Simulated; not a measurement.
**Photoemission of amorphous Ge**

Aim: make a small model of amorphous Ge and see how disorder spreads its core levels and valence spectrum.

Program: an electronic-structure code. Level of theory: DFT, PBEsol, plane-wave PAW, scalar-relativistic; PAW set soft_1. Results are calculated unless marked as measured.

Report form: the programs' logs are mostly left out.

**1. The structure**

The cell holds 30 atoms: 30 Ge. Cell: a = 8.978 Å, b = 8.978 Å, c = 8.978 Å, α = 90.0°, β = 90.0°, γ = 90.0°. How the cell was made: glass; density 5.0 g/cm³; hottest run set to 2200 K; random start, relaxed, three short dynamics runs, relaxed.

**2. Relaxing the atoms**

Random starting positions are first pushed apart, with loose settings.

File input.yaml:

```yaml
crystal:
  lattice:
    - [8.9779155195, 0.0, 0.0]
    - [0.0, 8.9779155195, 0.0]
    - [0.0, 0.0, 8.9779155195]
  atoms:
    - { symbol: Ge, position: [0.2616121342, 0.2984911434, 0.8142257406] }
    - { symbol: Ge, position: [0.0919159421, 0.600100526, 0.7285605268] }
    - { symbol: Ge, position: [0.1879010734, 0.0551466273, 0.2749693679] }
    - { symbol: Ge, position: [0.6574330149, 0.5622656628, 0.1500622633] }
    - { symbol: Ge, position: [0.4326307908, 0.6692972986, 0.4227846733] }
    - { symbol: Ge, position: [0.6331843993, 0.9674359525, 0.6830648223] }
    - { symbol: Ge, position: [0.3916248331, 0.1872525697, 0.3459606656] }
    - { symbol: Ge, position: [0.3181466006, 0.9242168965, 0.4709098854] }
[... 18 atom lines left out ...]
    - { symbol: Ge, position: [0.7278311985, 0.9081867944, 0.2703854733] }
    - { symbol: Ge, position: [0.9889826274, 0.9634961174, 0.9878528399] }
    - { symbol: Ge, position: [0.8230704432, 0.4570588016, 0.2771699675] }
    - { symbol: Ge, position: [0.058781247, 0.2892285601, 0.3232460882] }
kpoints:
  mp_grid: { grid: [1, 1, 1] }
scf:
  occupations: { method: fermi_dirac, width: 0.1 }
  n_extra_bands: 21
hamiltonian:
  xc: pbesol
  pseudopotentials: { kind: paw, paw: { folder: soft_1 }, xc_functional: pbe }
output:
  forces: true
basis:
  ecutwfc: 320
relax:
  f_tol: 0.2
  max_steps: 25
```

On the command line:

```bash
> dft run input.yaml --threads 8 --pin off --max-ram 23552MiB --backend cpu --events-out ev --progress --plain --runs-dir out
```

It took 36 s on 8 threads of Arm Neoverse V1, shared host; peak memory 0.73 GiB.

Step by step (22 of 25):

| step | energy less that of the first step (eV) | largest force component (eV/Å) |
| --- | --- | --- |
| 1 | 0.0000 | 7.5361 |
| 2 | -10.2965 | 2.8636 |
| 3 | -15.1808 | 1.5924 |
| 4 | -18.1837 | 0.8208 |
| 6 | -21.1026 | 0.6166 |
| 7 | -22.2695 | 0.6297 |
| 8 | -23.0258 | 0.4962 |
| 9 | -23.8077 | 0.5557 |
| 10 | -24.5512 | 0.4928 |
| 11 | -25.3010 | 0.4101 |
| 12 | -25.9315 | 0.3772 |
| 14 | -26.6871 | 0.2696 |
| 15 | -26.9963 | 0.2197 |
| 16 | -27.2642 | 0.1796 |
| 17 | -27.5993 | 0.3298 |
| 18 | -27.8926 | 0.2448 |
| 19 | -28.0578 | 0.6546 |
| 20 | -28.2366 | 0.1941 |
| 22 | -28.3894 | 0.2071 |
| 23 | -28.5278 | 0.2048 |
| 24 | -28.6258 | 0.1890 |
| 25 | -28.6258 | 0.1890 |

The atoms that moved most (Å):

| atom | dx | dy | dz | length |
| --- | --- | --- | --- | --- |
| Ge8 | 1.140 | -1.348 | 1.137 | 2.100 |
| Ge27 | -1.309 | 0.396 | 1.511 | 2.038 |
| Ge7 | 1.632 | 0.426 | 0.538 | 1.771 |
| Ge13 | -0.395 | 1.596 | 0.145 | 1.651 |
| Ge5 | 0.923 | -1.166 | 0.337 | 1.525 |
| Ge21 | -1.450 | -0.060 | -0.357 | 1.495 |
| Ge14 | 0.444 | -1.368 | 0.075 | 1.440 |
| Ge9 | -0.987 | 0.818 | -0.381 | 1.337 |

This step gave:

| Property | Result |
| --- | --- |
| free energy | -127601.7888 eV |
| energy at zero smearing | -127601.7665 eV |
| smearing term TS | 0.04445 eV |
| Fermi energy | 7.296 eV |
| gap by band count | 0.8755 eV |
| symmetry operations | 1 |

The relaxation ends 954 meV an atom lower, with a largest force component of 0.19 eV/Å.

**3. Dynamics at 2200 K**

A short run with the thermostat set to 2200 K, starting from rest and too brief to equilibrate, lets the random network rearrange; the cutoff and mesh are cut down, since only a plausible structure is wanted.

File input.yaml:

```yaml
crystal:
  lattice:
    - [8.9779155195, 0.0, 0.0]
    - [0.0, 8.9779155195, 0.0]
    - [0.0, 0.0, 8.9779155195]
  atoms:
    - { symbol: Ge, position: [0.2300662652, 0.315747695, 0.7761736809] }
    - { symbol: Ge, position: [0.0443248176, 0.540556138, 0.7236826296] }
    - { symbol: Ge, position: [0.105692923, 0.0751015613, 0.2625687561] }
    - { symbol: Ge, position: [0.5962446397, 0.5226410574, 0.1241827106] }
    - { symbol: Ge, position: [0.5353952143, 0.5393974297, 0.4603542434] }
    - { symbol: Ge, position: [0.6301527414, 1.025639491, 0.7209434416] }
    - { symbol: Ge, position: [0.573430975, 0.234742794, 0.4059100091] }
    - { symbol: Ge, position: [0.4451107468, 0.7740671763, 0.5975789633] }
[... 18 atom lines left out ...]
    - { symbol: Ge, position: [0.5819806599, 0.9522920795, 0.4386919336] }
    - { symbol: Ge, position: [1.0751394106, 1.0521059159, 0.9822177137] }
    - { symbol: Ge, position: [0.792145918, 0.3541181157, 0.2385725107] }
    - { symbol: Ge, position: [0.0867372976, 0.3598030772, 0.2086354319] }
kpoints:
  mp_grid: { grid: [1, 1, 1] }
scf:
  occupations: { method: fermi_dirac, width: 0.1 }
  n_extra_bands: 21
hamiltonian:
  xc: pbesol
  pseudopotentials: { kind: paw, paw: { folder: soft_1 }, xc_functional: pbe }
output:
  forces: true
basis:
  ecutwfc: 320
md:
  timestep: 2.5
  n_steps: 495
  ensemble: nvt_langevin
  temperature: 2200
  seed: 0
```

Wall time 12 min (8 threads); peak memory 0.74 GiB; 86 min of CPU time.

Rows from the run:

| time (fs) | T (K) | potential (meV/atom) |
| --- | --- | --- |
| 0.0 | 0 | 0.0 |
| 82.5 | 1186 | 88.2 |
| 165.0 | 2149 | 172.6 |
| 247.5 | 1571 | 263.1 |
| 330.0 | 2031 | 217.5 |
| 412.5 | 2199 | 215.7 |
| 495.0 | 2011 | 265.4 |
| 577.5 | 2190 | 233.0 |
| 660.0 | 2091 | 253.2 |
| 742.5 | 1824 | 322.3 |
| 825.0 | 2296 | 279.6 |
| 907.5 | 2436 | 283.1 |
| 990.0 | 2402 | 254.4 |
| 1072.5 | 2655 | 317.1 |
| 1155.0 | 2441 | 317.8 |
| 1237.5 | 2520 | 300.6 |

Mean square displacement at the end: Ge 6.1 Å².

Positions (Å) and forces (eV/Å) at 1237.5 fs:

```xyz
30
Lattice="8.978 0.000 0.000 0.000 8.978 0.000 0.000 0.000 8.978" Properties=species:S:1:pos:R:3:forces:R:3 pbc="T T T"
Ge    2.219    4.969    5.871    0.719   -1.138   -0.930
Ge    0.547    6.812    5.686   -2.180    0.141    0.090
Ge    0.043    0.247    0.899   -0.011    0.716    0.819
Ge    4.373    6.838    2.301   -2.491    0.278    1.376
Ge    5.514    5.183    3.430    0.962   -1.333    0.186
Ge    4.236    9.665    7.531   -0.571   -0.545   -0.673
Ge    5.163    2.553    2.299   -0.143   -0.041   -0.595
Ge    5.122    8.155    4.677   -1.453   -3.565    0.700
Ge    6.822    1.067   -1.050   -0.004    0.317    0.578
Ge    1.837   10.127    8.424   -0.137    0.602   -0.833
Ge    6.473    6.024    6.131   -1.563    1.412   -0.469
Ge    4.679    4.132    5.462   -0.368    0.344   -0.182
Ge    8.019    4.454    6.982   -1.189    0.157    0.496
Ge    4.829    3.088   -1.361    0.821    0.217    1.060
Ge    4.005    5.866    8.844    0.309   -0.226   -0.785
Ge    2.379    1.152    2.398   -0.902   -0.085   -0.511
Ge   -1.495    3.192    4.955   -0.737   -0.908   -0.668
Ge    4.323    9.256    1.129    0.253    1.588    0.142
Ge   -1.440    2.285    1.258    0.008    0.259   -0.167
Ge   10.206    2.801    4.413   -2.167    1.361   -0.793
Ge    5.970   -1.511    0.835    2.511    0.190   -1.947
Ge    6.707    9.264    2.834    0.375   -0.115   -1.195
Ge   11.852    7.390    6.314    2.096    1.741    0.087
Ge   10.182   -0.011    4.588    0.510    0.378    0.477
Ge    5.426    1.437    4.662    0.761    3.010    0.765
Ge    3.088    1.777    5.167    1.659   -1.593    1.533
Ge    7.375    8.708    5.840    0.467   -0.918   -0.496
Ge    8.989   10.625    6.461    0.357   -0.618    0.440
Ge    6.497    4.981    0.169    0.130   -0.748    0.157
Ge    1.125    3.959   -1.176    1.977   -0.880    1.336
```

The pair distribution g(r), Ge–Ge has structure finer than the step of the table below, so its rows give means over 0.25 Å, whole bins alone (the curve runs from 0.0375 to 5.96 Å). Peaks (Å: height): 2.662: 2.56, 3.712: 1.42, 4.387: 1.31, 4.987: 1.23, 5.213: 1.58.

From the last frames. Pair distribution g(r), Ge–Ge against r; means over each step:

| r (Å) | pair distribution g(r), Ge–Ge |
| --- | --- |
| 2.00 | 0 |
| 2.25 | 0.583 |
| 2.50 | 1.98 |
| 2.75 | 2.13 |
| 3.00 | 1.28 |
| 3.25 | 0.767 |
| 3.50 | 0.832 |
| 3.75 | 1.14 |
| 4.00 | 0.845 |
| 4.25 | 0.865 |
| 4.50 | 0.992 |
| 4.75 | 0.940 |
| 5.00 | 0.963 |
| 5.25 | 1.24 |
| 5.50 | 0.944 |
| 5.75 | 0.761 |

Beyond half the shortest lattice vector, 4.5 Å, g(r) counts periodic images.

This step gave:

* free energy: -127592.7705 eV
* energy at zero smearing: -127592.5472 eV
* smearing term TS: 0.4466 eV
* Fermi energy: 7.236 eV
* gap by band count: 0.2525 eV

**4. Dynamics at 1210 K**

A short run with the thermostat set to 1210 K, starting from rest and too brief to equilibrate, lets it settle further; the cutoff and mesh are cut down, since only a plausible structure is wanted.

File input.yaml:

```yaml
crystal:
  lattice:
    - [8.9779155195, 0.0, 0.0]
    - [0.0, 8.9779155195, 0.0]
    - [0.0, 0.0, 8.9779155195]
  atoms:
    - { symbol: Ge, position: [0.2471257859, 0.553486487, 0.6539636217] }
    - { symbol: Ge, position: [0.0609574834, 0.7587755739, 0.6333470729] }
    - { symbol: Ge, position: [0.0048363184, 0.0274964391, 0.1001848137] }
    - { symbol: Ge, position: [0.4871253711, 0.7616033908, 0.2562585815] }
    - { symbol: Ge, position: [0.6141512258, 0.5772877465, 0.3820664129] }
    - { symbol: Ge, position: [0.4717700389, 1.0764788497, 0.8388280289] }
    - { symbol: Ge, position: [0.5750733703, 0.2844071631, 0.2560660333] }
    - { symbol: Ge, position: [0.5705393875, 0.9083665891, 0.5208998642] }
[... 18 atom lines left out ...]
    - { symbol: Ge, position: [0.8215024843, 0.9699249061, 0.6504948865] }
    - { symbol: Ge, position: [1.0012726278, 1.1835070761, 0.7196457947] }
    - { symbol: Ge, position: [0.7236937334, 0.5548154815, 0.01878134] }
    - { symbol: Ge, position: [0.1253119031, 0.44091738, -0.1310020498] }
kpoints:
  mp_grid: { grid: [1, 1, 1] }
scf:
  occupations: { method: fermi_dirac, width: 0.1 }
  n_extra_bands: 21
hamiltonian:
  xc: pbesol
  pseudopotentials: { kind: paw, paw: { folder: soft_1 }, xc_functional: pbe }
output:
  forces: true
basis:
  ecutwfc: 320
md:
  timestep: 2.5
  n_steps: 396
  ensemble: nvt_langevin
  temperature: 1210
  seed: 0
```

Wall time 9.1 min (8 threads); peak memory 0.7 GiB; 64 min of CPU time.

The trajectory, sampled:

| time (fs) | T (K) | potential (meV/atom) |
| --- | --- | --- |
| 0.0 | 0 | 0.0 |
| 65.0 | 1112 | -115.4 |
| 132.5 | 1088 | -123.5 |
| 197.5 | 1473 | -121.1 |
| 265.0 | 1038 | -89.1 |
| 330.0 | 1027 | -134.6 |
| 395.0 | 1042 | -110.6 |
| 462.5 | 1384 | -117.2 |
| 527.5 | 1560 | -158.6 |
| 595.0 | 1654 | -201.2 |
| 660.0 | 1318 | -183.4 |
| 725.0 | 1289 | -194.3 |
| 792.5 | 1079 | -240.3 |
| 857.5 | 887 | -208.9 |
| 925.0 | 935 | -215.1 |
| 990.0 | 1014 | -226.1 |

Mean square displacement at the end: Ge 2.4 Å².

Positions (Å) and forces (eV/Å) at 990.0 fs:

```xyz
30
Lattice="8.978 0.000 0.000 0.000 8.978 0.000 0.000 0.000 8.978" Properties=species:S:1:pos:R:3:forces:R:3 pbc="T T T"
Ge    1.469    6.147    6.894   -0.369    0.604    0.222
Ge   -0.659    7.433    6.640    0.688   -0.687   -0.119
Ge   -1.116    0.997    0.129   -0.377    0.239   -0.034
Ge    4.036    7.456    1.415   -0.133   -0.397    0.039
Ge    4.580    6.343    3.880    0.208   -0.964    0.505
Ge    3.997   10.281    6.536    1.351    0.818    0.322
Ge    5.345    4.583    1.842    0.861    1.285   -0.222
Ge    5.617    8.293    5.190    0.189    0.316    1.115
Ge    9.519    2.584   -1.173   -1.346   -0.991   -0.115
Ge    2.582   11.448    9.077    0.504   -0.547    0.486
Ge    6.180    6.084    7.071   -0.558    0.256   -1.021
Ge    4.873    4.040    5.492   -0.199    0.142   -0.273
Ge    8.118    4.509    6.839    0.941   -0.074   -0.621
Ge    6.246    2.833   -1.594   -0.659   -0.476   -0.687
Ge    4.306    4.789    8.277   -0.049   -0.253    0.124
Ge    0.935    2.741    2.263    2.713   -0.402   -0.022
Ge   -0.851    2.685    4.977    0.620    0.962   -0.095
Ge    5.255   11.134    0.563    0.314   -0.296   -0.731
Ge   -1.301    2.468    2.472   -1.892    0.576   -0.224
Ge   10.867    2.242    4.677   -0.356    0.110   -0.596
Ge    5.233   -0.325   -0.421   -0.572    0.612   -1.711
Ge    6.033    8.971    1.999   -0.104   -1.051    1.286
Ge   12.752    7.193    6.956   -0.218    0.138   -0.553
Ge   12.339   -0.238    3.811    0.102   -0.175   -0.540
Ge    5.506    1.718    3.839    0.146    0.429    1.931
Ge    3.913    2.820    2.491   -2.712    0.169    1.278
Ge    7.856    9.807    6.427   -0.851    0.027    0.275
Ge   10.640    9.163    6.511   -0.065   -0.218    0.418
Ge    6.614    6.721    0.562    0.218   -0.493    0.604
Ge    2.189    3.769   -2.397    1.606    0.339   -1.041
```

From the last frames. Table of pair distribution g(r), Ge–Ge by r; read off at these points:

| r (Å) | pair distribution g(r), Ge–Ge |
| --- | --- |
| 0.04 | 0 |
| 0.26 | 0 |
| 0.41 | 0 |
| 0.64 | 0 |
| 0.86 | 0 |
| 1.09 | 0 |
| 1.24 | 0 |
| 1.46 | 0 |
| 1.69 | 0 |
| 1.91 | 0 |
| 2.06 | 0 |
| 2.29 | 0.530 |
| 2.51 | 1.55 |
| 2.59 | 3.44 |
| 2.66 | 1.93 |
| 2.81 | 3.45 |
| 2.89 | 1.97 |
| 2.96 | 2.60 |
| 3.11 | 1.21 |
| 3.34 | 0.728 |
| 3.49 | 0.894 |
| 3.71 | 0.712 |
| 3.94 | 0.495 |
| 4.09 | 0.396 |
| 4.31 | 0.768 |
| 4.54 | 1.04 |
| 4.76 | 1.55 |
| 4.91 | 1.02 |
| 5.14 | 1.43 |
| 5.29 | 1.44 |
| 5.36 | 1.42 |
| 5.59 | 0.991 |
| 5.74 | 1.06 |
| 5.96 | 0.810 |

Beyond half the shortest lattice vector, 4.5 Å, g(r) counts periodic images.

A gap read on the k-mesh alone can miss the band edges.

This step gave:

* free energy: -127599.5520 eV
* energy at zero smearing: -127599.4748 eV
* smearing term TS: 0.1545 eV
* Fermi energy: 7.474 eV
* gap on the k-mesh: 0.4777 eV

**5. Dynamics at 300 K**

A short run with the thermostat set to 300 K, starting from rest and too brief to equilibrate, lets it settle further; the cutoff and mesh are cut down, since only a plausible structure is wanted.

File input.yaml:

```yaml
crystal:
  lattice:
    - [8.9779155195, 0.0, 0.0]
    - [0.0, 8.9779155195, 0.0]
    - [0.0, 0.0, 8.9779155195]
  atoms:
    - { symbol: Ge, position: [0.1635995018, 0.6846704057, 0.7679263342] }
    - { symbol: Ge, position: [-0.0734340947, 0.827877774, 0.7395592466] }
    - { symbol: Ge, position: [-0.1243206287, 0.1110522257, 0.0144178957] }
    - { symbol: Ge, position: [0.449587492, 0.8304506644, 0.1576399215] }
    - { symbol: Ge, position: [0.5101616384, 0.7064872125, 0.4321531257] }
    - { symbol: Ge, position: [0.4451996476, 1.1451696103, 0.7280488286] }
    - { symbol: Ge, position: [0.5954023118, 0.5104620654, 0.2051717583] }
    - { symbol: Ge, position: [0.6256306812, 0.9236977775, 0.5781085407] }
[... 18 atom lines left out ...]
    - { symbol: Ge, position: [0.8750122119, 1.0923762049, 0.7158352465] }
    - { symbol: Ge, position: [1.1851026442, 1.0206350288, 0.7251730409] }
    - { symbol: Ge, position: [0.7366473664, 0.7486473647, 0.0626482025] }
    - { symbol: Ge, position: [0.2437739365, 0.4197795396, -0.2669628047] }
kpoints:
  mp_grid: { grid: [1, 1, 1] }
scf:
  occupations: { method: fermi_dirac, width: 0.1 }
  n_extra_bands: 21
hamiltonian:
  xc: pbesol
  pseudopotentials: { kind: paw, paw: { folder: soft_1 }, xc_functional: pbe }
output:
  forces: true
basis:
  ecutwfc: 320
md:
  timestep: 2.5
  n_steps: 264
  ensemble: nvt_langevin
  temperature: 300
  seed: 0
```

The job ended after 5.8 min (8 threads; peak memory 0.7 GiB; 41 min of CPU time).

Rows from the run:

| time (fs) | T (K) | potential (meV/atom) |
| --- | --- | --- |
| 0.0 | 0 | 0.0 |
| 45.0 | 502 | -72.4 |
| 87.5 | 412 | -89.8 |
| 132.5 | 468 | -102.6 |
| 175.0 | 354 | -99.9 |
| 220.0 | 359 | -106.2 |
| 265.0 | 307 | -113.1 |
| 307.5 | 264 | -111.1 |
| 352.5 | 293 | -120.7 |
| 395.0 | 296 | -121.7 |
| 440.0 | 263 | -116.0 |
| 485.0 | 271 | -122.0 |
| 527.5 | 353 | -127.4 |
| 572.5 | 389 | -124.3 |
| 615.0 | 326 | -115.3 |
| 660.0 | 320 | -118.2 |

Mean square displacement at the end: Ge 0.40 Å².

Positions (Å) and forces (eV/Å) at 660.0 fs:

```xyz
30
Lattice="8.978 0.000 0.000 0.000 8.978 0.000 0.000 0.000 8.978" Properties=species:S:1:pos:R:3:forces:R:3 pbc="T T T"
Ge    1.282    6.165    6.650   -0.327   -0.329   -0.018
Ge   -0.052    8.180    6.300   -0.071    0.065    0.154
Ge   -0.913    1.683    0.007    0.346    0.640   -0.250
Ge    3.751    7.988    1.100    0.119   -0.182   -0.248
Ge    5.185    6.485    3.996    0.298   -0.229    0.449
Ge    4.606   10.946    6.506   -1.057    0.574   -0.246
Ge    5.467    4.746    2.035   -0.030    0.770   -0.160
Ge    5.410    8.702    5.692    0.393   -0.858   -0.356
Ge    9.743    2.547   -1.816   -0.806    0.175   -0.201
Ge    2.817   11.340    8.787   -0.301    0.044   -0.066
Ge    6.826    6.652    6.719   -0.636   -0.035   -0.033
Ge    5.575    4.342    5.559   -0.288    0.781    0.245
Ge    8.313    4.545    6.357    0.153   -0.428    0.125
Ge    5.971    3.358   -0.884    0.703   -0.118    0.083
Ge    4.778    5.587    8.222   -0.207    0.445   -0.648
Ge    1.127    2.293    2.060   -0.149    0.436   -0.717
Ge   -0.244    2.715    4.461   -0.071   -0.062    0.729
Ge    5.224   10.909    1.207    0.258    0.004    0.125
Ge   -1.627    3.090    2.276    0.437   -0.399   -0.063
Ge   11.391    2.215    4.609   -0.117   -0.243    0.500
Ge    5.507    0.305   -0.626    0.370   -1.011   -0.368
Ge    5.733    8.757    2.785   -0.151   -0.059   -0.127
Ge   12.532    7.042    6.253    0.289   -0.135    0.326
Ge   11.949   -0.378    3.309    0.059   -0.073    0.581
Ge    5.669    2.229    4.026   -0.395    0.008   -0.048
Ge    3.514    3.139    2.463   -0.046   -0.094    0.634
Ge    7.412   10.228    6.215    0.939    0.757   -0.063
Ge   11.240    9.396    6.700    0.063   -0.113   -0.466
Ge    6.253    7.204    0.623    0.092   -0.396    0.142
Ge    2.826    4.034   -2.504    0.134    0.063   -0.015
```

From the last frames. Pair distribution g(r), Ge–Ge against r; read off at these points:

| r (Å) | pair distribution g(r), Ge–Ge |
| --- | --- |
| 0.04 | 0 |
| 0.34 | 0 |
| 0.64 | 0 |
| 0.86 | 0 |
| 1.16 | 0 |
| 1.46 | 0 |
| 1.76 | 0 |
| 1.99 | 0 |
| 2.29 | 0 |
| 2.59 | 3.54 |
| 2.66 | 3.85 |
| 2.89 | 2.46 |
| 3.11 | 0.815 |
| 3.41 | 0.751 |
| 3.64 | 1.05 |
| 3.71 | 0.944 |
| 4.01 | 0.689 |
| 4.24 | 1.03 |
| 4.54 | 0.539 |
| 4.76 | 1.22 |
| 4.84 | 0.766 |
| 5.14 | 1.42 |
| 5.21 | 1.71 |
| 5.36 | 1.54 |
| 5.66 | 0.718 |
| 5.74 | 1.11 |
| 5.96 | 0.654 |

Beyond half the shortest lattice vector, 4.5 Å, g(r) counts periodic images.

Numbers from this step:

```yaml
free_energy: -127603.0984 eV
energy_at_zero_smearing: -127603.0727 eV
smearing_term_ts: 0.05148 eV
fermi_energy: 7.533 eV
gap_by_band_count: 0.7759 eV
```

[end of part 1 of 3]

[Logs are printed without paths, hosts, clocks, repeated set-up lines and the standing remarks that a program may print on its own settings, such as how far it seeks lower states.]

[Hosts, paths, dates, database ids (printed as entryN), source tags and the programs' standing remarks are cut or masked in the printed files.]

[Maps of the electrostatic potential energy from the program leave out the sawtooth potential of an applied field or a dipole correction, so their vacuum need not be flat; work functions include it.]
